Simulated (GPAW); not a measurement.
# NbGe2N4 monolayer: simulated STM images

Wanted: filled- and empty-state images of NbGe2N4 monolayer, with its work function.

Main program and level: GPAW 26.7.0; GPAW, PAW setups; layer in a repeated cell with vacuum, relaxation of atoms and in-plane cell, in the first sound run; inputs show where later runs differ.

## Step 1: The structure

The cell holds 7 atoms: 4 N, 2 Ge and 1 Nb. Cell: a = 3.020 Å, b = 3.020 Å, c = 25.426 Å, α = 90.0°, β = 90.0°, γ = 120.0°. Vacuum lies along c.

## Step 2: Relaxation

Forces are removed first; all later runs use this geometry.

run.py

```python
import json
import numpy as np
from ase import Atoms
from ase.filters import FrechetCellFilter
from ase.optimize import BFGS
from gpaw import GPAW, PW

slab = Atoms(
    ['N', 'Ge', 'N', 'Nb', 'N', 'Ge', 'N'],
    positions=[
        [0.00000, 0.00000, 9.00000],
        [-0.00000, 1.74360, 9.58776],
        [-0.00000, 1.74360, 11.42776],
        [0.00000, 0.00000, 12.71284],
        [-0.00000, 1.74360, 13.99792],
        [-0.00000, 1.74360, 15.83792],
        [0.00000, 0.00000, 16.42568]],
    cell=[[3.02, 0.0, 0.0], [-1.51, 2.6154, 0.0], [0.0, 0.0, 25.4257]],
    pbc=[True, True, True],
    magmoms=[0.0, 0.0, 0.0, 1.0, 0.0, 0.0, 0.0])

slab.calc = GPAW(mode=PW(600), xc='PBE', kpts={'size': (12, 12, 1), 'gamma': True},
                 occupations={'name': 'fermi-dirac', 'width': 0.05}, nbands='200%',
                 convergence={'density': 1e-05}, maxiter=200,
                 symmetry={'tolerance': 1e-3}, txt='slab.txt')
result = {}
# The in-plane cell is free; stress needs a cell that repeats along all three vectors
path = []
opt = BFGS(FrechetCellFilter(slab, mask=[1, 1, 0, 0, 0, 1]), maxstep=0.2)
opt.attach(lambda: path.append((slab.get_potential_energy(), slab.positions.tolist(), slab.get_forces().tolist())))
result['relaxed'] = bool(opt.run(fmax=0.02, steps=45))
result['path'] = path
result['cell'] = slab.cell.tolist()
print('in-plane lattice', slab.cell.cellpar().round(4)[[0, 1, 5]])
energy = slab.get_potential_energy()
fermi = slab.calc.get_fermi_level()
v = slab.calc.get_electrostatic_potential().mean((0, 1)) - fermi
n = slab.calc.get_pseudo_density().mean((0, 1))
L = slab.cell[2, 2]
z = np.arange(len(v)) * L / len(v)
low, high = slab.positions[:, 2].min(), slab.positions[:, 2].max()
below, above = np.interp([low - 6.8, high + 6.8], z, v)
slopes = [np.interp(x, z, np.gradient(v, z)) for x in (low - 6.8, high + 6.8)]
eps = np.array([[slab.calc.get_eigenvalues(k, s) for k in range(len(slab.calc.get_ibz_k_points()))]
                for s in range(slab.calc.get_number_of_spins())]) - fermi
top, bottom = eps[eps < 0].max(), eps[eps > 0].min()
dipole = slab.get_dipole_moment()[2]
print(f'energy {energy:.4f} eV, Fermi level {fermi:.4f} eV, dipole {dipole:.5f} e A')
print(f'potential 6.8 A off the faces, from the Fermi level: lower {below:.4f} eV, upper {above:.4f} eV')
print(f'slope of the potential there: lower {slopes[0]:.5f}, upper {slopes[1]:.5f} eV/A')
print(f'nearest levels on the mesh: {top:.4f} and {bottom:.4f} eV')
print('magnetic moment', round(slab.get_magnetic_moment(), 3))
result.update(energy=energy, fermi=fermi, dipole=dipole, below=below, above=above, slopes=slopes, edges=[top, bottom],
              z=z.tolist(), v=v.tolist(), n=n.tolist(), positions=slab.positions.tolist(),
              forces=slab.get_forces(apply_constraint=False).tolist(), moments=slab.get_magnetic_moments().tolist())
json.dump(result, open('result.json', 'w'))
```

Launch:

```sh
$ OMP_NUM_THREADS=1 OPENBLAS_NUM_THREADS=1 python run.py
```

Output:

```text
Step          Energy          fmax
BFGS:    0      -54.267563        2.040508
BFGS:    1      -54.379093        0.870625
BFGS:    2      -54.449492        0.324452
BFGS:    3      -54.463913        0.216401
BFGS:    4      -54.471992        0.148225
BFGS:    5      -54.479838        0.129189
BFGS:    6      -54.490247        0.123926
BFGS:    7      -54.496120        0.053079
BFGS:    8      -54.497627        0.017258
in-plane lattice [  3.0431   3.0431 120.    ]
energy -54.4896 eV, Fermi level 0.1564 eV, dipole 0.00118 e A
potential 6.8 A off the faces, from the Fermi level: lower 5.6903 eV, upper 5.6919 eV
slope of the potential there: lower -0.00081, upper 0.00010 eV/A
nearest levels on the mesh: -0.0621 and 0.0180 eV
magnetic moment 0.735
```

It took 17 min on 1 thread of AMD EPYC 7R13 (Zen 3), shared host; peak memory 0.92 GiB.

Numbers from this step:

```
dipole along the normal                    : 0.001182 e·Å
levels nearest the Fermi level on the mesh : -0.06206, 0.01798 eV from the Fermi level
site moments                               : 0.002883, 0.005351, -0.001679, 0.4671, -0.001679, 0.005351, 0.002883 μB
sum of the site moments                    : 0.4803 μB
```

The electrostatic potential energy of an electron (without an applied field's), less the Fermi level, planar mean oscillates, so the rows of the table below give means over windows of 1.15 Å about each position, cut where the curve ends. Its maxima inside the range that stand out by 2 % of the span (Å: eV): 10.8: 0.764, 11.9: -7.96, 13.5: -7.96, 14.7: 0.766. Its minima: 9.5: -22.5, 11.5: -11.6, 12.7: -25.2, 13.9: -11.6, 15.9: -22.5.

The electrostatic potential energy of an electron (without an applied field's), less the Fermi level, planar mean by z; means over each step:

| z (Å) | electrostatic potential energy of an electron (without an applied field's), less the Fermi level, planar mean (eV) |
| --- | --- |
| 0.57 | 5.69 |
| 1.72 | 5.69 |
| 2.88 | 5.69 |
| 4.02 | 5.69 |
| 5.17 | 5.69 |
| 6.33 | 5.67 |
| 7.47 | 5.26 |
| 8.62 | -7.32 |
| 9.77 | -16.0 |
| 10.92 | -2.80 |
| 12.07 | -13.7 |
| 13.22 | -15.2 |
| 14.37 | -3.78 |
| 15.52 | -14.0 |
| 16.67 | -9.94 |
| 17.82 | 5.04 |
| 18.97 | 5.67 |
| 20.12 | 5.69 |
| 21.27 | 5.69 |
| 22.42 | 5.69 |
| 23.57 | 5.69 |
| 24.72 | 5.69 |

Pseudo valence density, planar mean against z:

| z (Å) | pseudo valence density, planar mean (e/Å³) |
| --- | --- |
| 6.0 | 1.2e-4 |
| 6.5 | 6.0e-4 |
| 7.0 | 0.00312 |
| 7.5 | 0.0166 |
| 8.0 | 0.0909 |
| 8.5 | 0.429 |
| 9.0 | 0.839 |
| 9.5 | 0.307 |
| 10.0 | 0.297 |
| 10.5 | 0.215 |
| 11.0 | 0.391 |
| 11.5 | 0.711 |
| 12.0 | 0.649 |
| 12.5 | 1.25 |
| 13.0 | 1.11 |
| 13.5 | 0.666 |
| 14.0 | 0.684 |
| 14.5 | 0.338 |
| 15.0 | 0.216 |
| 15.5 | 0.279 |
| 16.0 | 0.442 |
| 16.5 | 0.803 |
| 17.0 | 0.354 |
| 17.5 | 0.0687 |
| 18.0 | 0.0125 |
| 18.5 | 0.00243 |
| 19.0 | 4.8e-4 |
| 19.5 | 9.6e-5 |

Site moment by atom:

| atom | site moment (μB) |
| --- | --- |
| N1 | 0.003 |
| Ge2 | 0.005 |
| N3 | -0.002 |
| Nb4 | 0.467 |
| N5 | -0.002 |
| Ge6 | 0.005 |
| N7 | 0.003 |

The relaxation lowered the energy of the cell by 0.230 eV (energies extrapolated to zero smearing; the optimiser's log prints free energies). The largest force left on a free atom is 0.017 eV/Å.

## Step 3: Plane waves, PBE

The work function is the vacuum plateau of the electrostatic potential less the Fermi level; a dipole layer lets the two faces have plateaus of their own.

This step: GPAW, PAW setups; slab in vacuum (GPAW 26.7.0).

The cell differs from the one that the last finished run ended in (c 25.426 → 25.515 Å).

run.py

```python
import json
import numpy as np
from ase import Atoms
from ase.dft.stm import STM
from gpaw import GPAW, PW

slab = Atoms(
    ['N', 'Ge', 'N', 'Nb', 'N', 'Ge', 'N'],
    positions=[
        [0.00000, -0.00000, 9.00000],
        [0.00000, 1.75696, 9.64354],
        [0.00000, 1.75696, 11.53333],
        [0.00000, 0.00000, 12.75732],
        [0.00000, 1.75696, 13.98132],
        [0.00000, 1.75696, 15.87110],
        [0.00000, 0.00000, 16.51465]],
    cell=[[3.04315, 0.0, 0.0], [-1.52157, 2.63544, 0.0], [0.0, 0.0, 25.5146]],
    pbc=[True, True, False],
    magmoms=[0.0, 0.0, 0.0, 1.0, 0.0, 0.0, 0.0])

slab.calc = GPAW(mode=PW(500), xc='PBE', kpts={'size': (12, 12, 1), 'gamma': True},
                 occupations={'name': 'fermi-dirac', 'width': 0.05}, nbands='200%',
                 convergence={'density': 1e-05}, maxiter=200,
                 poissonsolver={'dipolelayer': 'xy'},
                 symmetry={'tolerance': 1e-3}, txt='slab.txt')
result = {}
energy = slab.get_potential_energy()
fermi = slab.calc.get_fermi_level()
v = slab.calc.get_electrostatic_potential().mean((0, 1)) - fermi
n = slab.calc.get_pseudo_density().mean((0, 1))
L = slab.cell[2, 2]
z = np.arange(len(v)) * L / len(v)
low, high = slab.positions[:, 2].min(), slab.positions[:, 2].max()
below, above = np.interp([low - 6.8, high + 6.8], z, v)
slopes = [np.interp(x, z, np.gradient(v, z)) for x in (low - 6.8, high + 6.8)]
eps = np.array([[slab.calc.get_eigenvalues(k, s) for k in range(len(slab.calc.get_ibz_k_points()))]
                for s in range(slab.calc.get_number_of_spins())]) - fermi
top, bottom = eps[eps < 0].max(), eps[eps > 0].min()
dipole = slab.get_dipole_moment()[2]
print(f'energy {energy:.4f} eV, Fermi level {fermi:.4f} eV, dipole {dipole:.5f} e A')
print(f'potential 6.8 A off the faces, from the Fermi level: lower {below:.4f} eV, upper {above:.4f} eV')
print(f'slope of the potential there: lower {slopes[0]:.5f}, upper {slopes[1]:.5f} eV/A')
print(f'nearest levels on the mesh: {top:.4f} and {bottom:.4f} eV')
print('magnetic moment', round(slab.get_magnetic_moment(), 3))
result.update(energy=energy, fermi=fermi, dipole=dipole, below=below, above=above, slopes=slopes, edges=[top, bottom],
              z=z.tolist(), v=v.tolist(), n=n.tolist(), positions=slab.positions.tolist(),
              forces=slab.get_forces(apply_constraint=False).tolist(), moments=slab.get_magnetic_moments().tolist())

# Images need the states of the whole zone, up to time reversal
slab.calc = slab.calc.fixed_density(symmetry={'point_group': False}, txt='states.txt', nbands='290%',
                                    convergence={'bands': 'CBM+1.3'})
stm = STM(slab)
result['stm'] = []
for bias in [-1.0, 1.0]:
    height = high + 3.0
    current = stm.get_averaged_current(bias, height)
    x, y, h = stm.scan(bias, current)
    i, f = divmod(height / L * stm.ldos.shape[2], 1)
    I = abs((1 - f) * stm.ldos[:, :, int(i)] + f * stm.ldos[:, :, int(i) + 1])
    print(f'bias {bias} V: mean current at 3.0 A {current:.4e}, corrugation {np.ptp(h):.4f} A')
    result['stm'].append(dict(bias=bias, current=current, h=(h - high).tolist(), I=I.tolist()))
json.dump(result, open('result.json', 'w'))
```

Output:

```text
energy -52.8305 eV, Fermi level 0.1585 eV, dipole 0.00252 e A
potential 6.8 A off the faces, from the Fermi level: lower 5.6795 eV, upper 5.6591 eV
slope of the potential there: lower -0.00085, upper 0.00085 eV/A
nearest levels on the mesh: -0.0540 and 0.0178 eV
magnetic moment 0.733
bias -1.0 V: mean current at 3.0 A 1.0099e-06, corrugation 0.4519 A
bias 1.0 V: mean current at 3.0 A 1.0054e-05, corrugation 0.1507 A
```

Wall time 6.2 min (1 thread); peak memory 1.3 GiB.

Numbers from this step:

```
dipole along the normal                    : 0.002515 e·Å
levels nearest the Fermi level on the mesh : -0.05396, 0.01778 eV from the Fermi level
upper work function                        : 5.659 eV
lower work function                        : 5.679 eV
site moments                               : 0.002842, 0.005394, -0.001584, 0.4657, -0.001584, 0.005394, 0.002842 μB
corrugation -1                             : 0.4519 Å
corrugation 1                              : 0.1507 Å
sum of the site moments                    : 0.4790 μB
```

The electrostatic potential energy of an electron (without an applied field's), less the Fermi level, planar mean oscillates, so the rows of the table below give means over windows of 1.04 Å about each position, cut where the curve ends. Its maxima inside the range that stand out by 2 % of the span (Å: eV): 10.9: 0.747, 11.9: -7.90, 13.6: -7.90, 14.6: 0.738. Its minima: 9.5: -22.4, 11.5: -11.7, 12.8: -25.2, 14.0: -11.7, 16.0: -22.5.

The electrostatic potential energy of an electron (without an applied field's), less the Fermi level, planar mean by z; means over each step:

z (Å), electrostatic potential energy of an electron (without an applied field's), less the Fermi level, planar mean (eV) and a bar from the least value:
```
     0.52        5.7 ##############################
     1.56        5.7 ##############################
     2.60        5.7 ##############################
     3.64        5.7 ##############################
     4.68        5.7 ##############################
     5.72        5.7 ##############################
     6.76        5.6 ##############################
     7.80        4.7 #############################
     8.84      -11.1 ##########
     9.88      -15.4 #####
    10.92       -2.0 #####################
    11.96      -11.5 ##########
    13.00      -18.8 #
    14.04       -7.0 ###############
    15.08       -4.5 ##################
    16.12      -20.0 
    17.16       -0.5 #######################
    18.20        5.5 ##############################
    19.24        5.6 ##############################
    20.28        5.7 ##############################
    21.32        5.7 ##############################
    22.36        5.7 ##############################
    23.40        5.7 ##############################
    24.44        5.7 ##############################
```

The pseudo valence density, planar mean oscillates, so the rows of the table below give means over windows of 1 Å about each position, cut where the curve ends. Its maxima inside the range that stand out by 2 % of the span (Å: e/Å³): 9.1: 0.845, 10.0: 0.307, 11.7: 0.728, 12.9: 1.44, 13.8: 0.728, 15.5: 0.307, 16.4: 0.845. Its minima: 9.6: 0.181, 10.6: 0.211, 12.1: 0.652, 13.4: 0.652, 14.9: 0.211, 15.9: 0.181.

The pseudo valence density, planar mean by z; means over each step:

z (Å), pseudo valence density, planar mean (e/Å³) and a bar:
```
        5       0.00 
        6       0.00 
        7       0.00 
        8       0.12 ###
        9       0.67 ##################
       10       0.26 #######
       11       0.40 ###########
       12       0.76 #####################
       13       1.09 ##############################
       14       0.62 #################
       15       0.27 #######
       16       0.46 #############
       17       0.43 ############
       18       0.02 #
       19       0.00 
       20       0.00
```

Tip height over the top atom over a1 and a2. Sample bias -1 V, constant current at the mean current 3.0 Å over the top atom.

Ten even steps from '_' (2.66 Å) to '@' (3.11 Å):
```
@@@@@@@@%%%%##****##%%%%@@@@@@@@
@@@@@@@@%%%%##**##%%%%@@@@@@@@@@
@@@@@@%%%%%%####%%%%%%@@@@@@@@@@
%%%%%%%%%%######%%%%%%%%%%%%%%%%
##%%%%%%########%%%%%%##########
################################
******########******++++++++++++
++**##%%%%%%##**++====------====
**##%%%%%%%%##**==--::::::::--==
##%%%%%%%%%%##++==::..__..::==++
##%%@@@@%%####++--::____::--++##
%%@@@@@@%%####++--::..::--++####
@@@@@@@@%%####++--::::--++####%%
@@@@@@@@%%####++==--==++####%%@@
@@@@@@@@%%####++====++####%%@@@@
@@@@@@@@%%####**++**####%%@@@@@@
```
Columns: a1 from 0 to 0.938; rows upwards: a2 from 0 to 0.938.

Local density of states summed over the bias window over a1 and a2. Sample bias -1 V, constant height 3.0 Å over the top atom.

Ten even steps from '_' (0.43 × 1e-6 arbitrary) to '@' (1.41 × 1e-6 arbitrary):
```
@@@@@@%%%%##++====++##%%%%@@@@@@
@@@@@@%%%%##++++++##%%%%%%@@@@@@
%%%%%%%%##**++++**##%%%%%%%%%%%%
##%%%%####**++**####%%%%####**##
**##******++++****####**********
++++++++++++++++++++++++++++++++
====++++****++++====------------
====++**##**++====::::......::::
==++**######++==::..________..::
++##%%%%%%##++--::__________::--
**%%%%%%%%**++--..________..--++
##%%@@%%##**++--..______..--++**
%%@@@@%%##**++--..____..--++**##
@@@@@@%%****++--::..::--++****%%
@@@@@@%%##**++--::::--++**##%%@@
@@@@@@%%##**++======++**##%%@@@@
```
Columns: a1 from 0 to 0.938; rows upwards: a2 from 0 to 0.938.

Tip height over the top atom over a1 and a2. Sample bias 1 V, constant current at the mean current 3.0 Å over the top atom.

Ten even steps from '_' (2.91 Å) to '@' (3.06 Å):
```
@@@@%%%%####++----++####%%%%@@@@
%%%%%%%%%%**++++++**%%%%%%%%%%%%
##%%%%%%##**++++**##%%%%%%##****
####%%####++==++####%%####**##**
####****++::::++****############
++++++++==::==++++++++**######**
--==++++++++++++----==++++++++==
::==++**##**++--::--====--====--
--++**####**++--------....------
++##%%%%%%##++====--..__..--====
####%%%%####**++==..____..==++**
##%%%%%%######++--......--++####
##%%%%##**####++==----==++####**
%%@@%%**######++==--==++######**
@@@@%%****##**==----==**##****%%
@@@@%%######++--::--++######%%@@
```
Columns: a1 from 0 to 0.938; rows upwards: a2 from 0 to 0.938.

Local density of states summed over the bias window over a1 and a2. Sample bias 1 V, constant height 3.0 Å over the top atom.

Ten even steps from '0' (0.82 × 1e-5 arbitrary) to '9' (1.12 × 1e-5 arbitrary):
```
9888875335788889
7899875557899877
6899865568998666
7888754578887676
7776533567777777
5555434555567776
3355555533455554
2356765323443443
3578875333322333
5789875443101344
7899876542002456
7898777532123577
6886677543345776
7876777543457776
9976676433467667
9976775323577679
```
Columns: a1 from 0 to 0.938; rows upwards: a2 from 0 to 0.938.

Force by atom:

| atom | x (eV/Å) | y (eV/Å) | z (eV/Å) | size |
| --- | --- | --- | --- | --- |
| N1 | 0.0000 | 0.0000 | -0.0068 | 0.0068 |
| Ge2 | 0.0000 | 0.0000 | 0.0536 | 0.0536 |
| N3 | 0.0000 | 0.0000 | -0.0355 | 0.0355 |
| Nb4 | 0.0000 | 0.0000 | 0.0000 | 0.0000 |
| N5 | 0.0000 | 0.0000 | 0.0355 | 0.0355 |
| Ge6 | 0.0000 | 0.0000 | -0.0536 | 0.0536 |
| N7 | 0.0000 | 0.0000 | 0.0068 | 0.0068 |

The potential is flat to 8.5e-4 eV/Å where it is read, so the vacuum is wide enough.

## Step 4: A changed run

One more run, with changed settings.

Edit run.py of step 3 so:

```diff
@@ -3,4 +3,4 @@
 from ase import Atoms
-from ase.dft.stm import STM
 from gpaw import GPAW, PW
+from gpaw.external import ConstantElectricField
 
@@ -22,4 +22,5 @@
                  occupations={'name': 'fermi-dirac', 'width': 0.05}, nbands='200%',
-                 convergence={'density': 1e-05}, maxiter=200,
+                 convergence={'density': 1e-05}, maxiter=75,
                  poissonsolver={'dipolelayer': 'xy'},
+                 external=ConstantElectricField(1.5, [0, 0, 1]),
                  symmetry={'tolerance': 1e-3}, txt='slab.txt')
@@ -47,16 +48,2 @@
               forces=slab.get_forces(apply_constraint=False).tolist(), moments=slab.get_magnetic_moments().tolist())
-
-# Images need the states of the whole zone, up to time reversal
-slab.calc = slab.calc.fixed_density(symmetry={'point_group': False}, txt='states.txt', nbands='290%',
-                                    convergence={'bands': 'CBM+1.3'})
-stm = STM(slab)
-result['stm'] = []
-for bias in [-1.0, 1.0]:
-    height = high + 3.0
-    current = stm.get_averaged_current(bias, height)
-    x, y, h = stm.scan(bias, current)
-    i, f = divmod(height / L * stm.ldos.shape[2], 1)
-    I = abs((1 - f) * stm.ldos[:, :, int(i)] + f * stm.ldos[:, :, int(i) + 1])
-    print(f'bias {bias} V: mean current at 3.0 A {current:.4e}, corrugation {np.ptp(h):.4f} A')
-    result['stm'].append(dict(bias=bias, current=current, h=(h - high).tolist(), I=I.tolist()))
 json.dump(result, open('result.json', 'w'))
```

Output:

```text
energy -53.3262 eV, Fermi level -1.0180 eV, dipole 0.80280 e A
potential 6.8 A off the faces, from the Fermi level: lower 17.0562 eV, upper -0.5402 eV
slope of the potential there: lower -0.57486, upper 0.01325 eV/A
nearest levels on the mesh: -0.0822 and 0.0377 eV
magnetic moment 0.773
```

The job ended after 22 min (1 thread; peak memory 0.91 GiB).

The run finished. A setting was moved off its sound value on purpose, so it serves as a test and not as the result.

The fault put into the input: a field far too strong (field = 1.5).

Side by side:

| quantity | this run | sound run | difference |
| --- | --- | --- | --- |
| dipole along the normal (e·Å) | 0.80280 | 0.0025150 | 0.800 |
| sum of the site moments (μB) | 0.50521 | 0.47903 | 0.0262 |

The two runs differ clearly in the dipole along the normal: 0.803 e·Å against 0.00252 e·Å.

## Step 5: Results

```yaml
work_function_upper_and_lower_face: 5.659 and 5.679 eV
dipole_along_the_normal: 0.0025 e Å, near the numerical noise
corrugation_at_minus_1_v: 0.452 Å
corrugation_at_1_v: 0.151 Å as printed, 0.11 Å or less without short-wave noise
```

What this shows: At 1 V GPAW's map carries short-wave noise, which can't be real at this height: without waves under 1.5 Å it spans 0.11 Å against 0.15 Å printed. The reading below uses the filtered value, which may still be too high. The corrugation at constant current is largest at -1 V, where the tip height varies by 0.45 Å over the cell. Negative sample bias images filled states, positive bias empty ones. The images are of Tersoff-Hamann type: an s-wave tip, no tip-sample forces, heights closer than in a microscope. The small printed dipole stands for a step of -57 meV from the lower to the upper face, and the probes find -20 meV; values this small are near the numerical noise of both. One magnetic start was tried; another order may lie lower. The layer's cell and atoms come from the relaxation; spin-orbit coupling and temperature are left out.

[Logs are printed without paths, hosts, clocks, repeated set-up lines and the standing remarks that a program may print on its own settings, such as how far it seeks lower states.]

[Hosts, paths, dates, database ids (printed as entryN), source tags and the programs' standing remarks are cut or masked in the printed files.]
